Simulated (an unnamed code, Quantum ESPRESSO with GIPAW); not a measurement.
# bridging P-O-P in 6 model glasses: |C_Q| and bridge angle

22 sites (bridging P-O-P), a sample of up to seven a cell, from 6 small glass models of 20 to 55 atoms, each quenched with a pair potential (some with stand-in elements, swapped afterwards) and relaxed by DFT (PBE, with D3 where there is H; the unnamed code, PAW set soft_1). Field gradients come from PAW single points (unnamed code).

| row | glass | atom | bridge angle (°) |
| --- | --- | --- | --- |
| 1 | P8Na3Li5H4O26 | O22 | 125 |
| 2 | P8Na3Li5H4O26 | O34 | 128 |
| 3 | P4Si12O34 | O45 | 129 |
| 4 | P8Na3Li5H4O26 | O38 | 129 |
| 5 | P8Na3Li5H4O26 | O25 | 131 |
| 6 | P6Ba2Sr2O19 | O12 | 132 |
| 7 | P8Si4CaNa2O30 | O43 | 132 |
| 8 | P6Ca3O18 | O21 | 132 |
| 9 | P6Ba2Sr2O19 | O17 | 133 |
| 10 | P6Ca3O18 | O26 | 133 |
| 11 | P8Na3Li5H4O26 | O24 | 133 |
| 12 | P6Ba2Sr2O19 | O28 | 134 |
| 13 | P6Ca3O18 | O18 | 134 |
| 14 | P6Ba2Sr2O19 | O26 | 135 |
| 15 | P6Ba2Sr2O19 | O14 | 135 |
| 16 | P6Ca3O18 | O15 | 138 |
| 17 | P4Si11O32 | O21 | 138 |
| 18 | P8Na3Li5H4O26 | O44 | 140 |
| 19 | P8Si4CaNa2O30 | O16 | 141 |
| 20 | P8Si4CaNa2O30 | O30 | 142 |
| 21 | P6Ca3O18 | O20 | 143 |
| 22 | P6Ca3O18 | O14 | 149 |

Q: Estimate |C_Q| for each site. How much of its spread does the bridge angle explain?

| row | \|C_Q\| (MHz) |
| --- | --- |
| 1 | 8.03 |
| 2 | 8.37 |
| 3 | 9.02 |
| 4 | 8.36 |
| 5 | 8.56 |
| 6 | 8.21 |
| 7 | 9.02 |
| 8 | 8.70 |
| 9 | 8.01 |
| 10 | 8.79 |
| 11 | 8.47 |
| 12 | 8.59 |
| 13 | 8.16 |
| 14 | 8.55 |
| 15 | 8.59 |
| 16 | 9.07 |
| 17 | 8.97 |
| 18 | 8.38 |
| 19 | 9.16 |
| 20 | 9.36 |
| 21 | 9.18 |
| 22 | 9.17 |

A straight line gives |C_Q| rising by 0.045 MHz for each degree (correlation +0.64), with a scatter of 0.30 MHz r.m.s. about it, against 0.39 about the mean. The bridge angle explains 42 % of the variance, so most of the spread comes from other features of the sites. The site farthest from the line is O45 of P4Si12O34, by +0.61 MHz. In tests on four oxide crystals this set-up gave field gradients at oxygen 4 to 9 % above those of a second PAW code. The cells are small and fast-quenched, so the range of geometries is wider than in an annealed glass.

Wall times in the study that this comes from, which may hold more runs than are used here (PBE), on shared hosts:

| program | run | formula | atoms | k-mesh | cutoff | hardware | runs | wall time |
| --- | --- | --- | --- | --- | --- | --- | --- | --- |
| unnamed code | SCF and fields at the nuclei | Na3Li5P8H4O26; CaP2O6 | 27 to 46 | 2×2×2 | 420 eV | 4 threads of Arm Neoverse V2 | 2 | 9.5 to 22 s each |
| unnamed code | SCF and fields at the nuclei | Ba2Sr2P6O19; Si11P4O32; Na2CaSi4P8O30 | 29 to 47 | 2×2×2 | 420 eV | 4 threads of Arm Neoverse V1 | 3 | 17 to 44 s each |
| unnamed code | SCF and fields at the nuclei | Si6P2O17 | 50 | 2×2×2 | 420 eV | 8 threads of Arm Neoverse N1 | 1 | 41 s |

Each time is that of one step. Some steps read the files of earlier runs, which need not all be listed here.

[Hosts, paths, dates, database ids (printed as entryN), source tags and the programs' standing remarks are cut or masked in the printed files.]

[This study's Quantum ESPRESSO runs used a patched development version (8.0dev).]
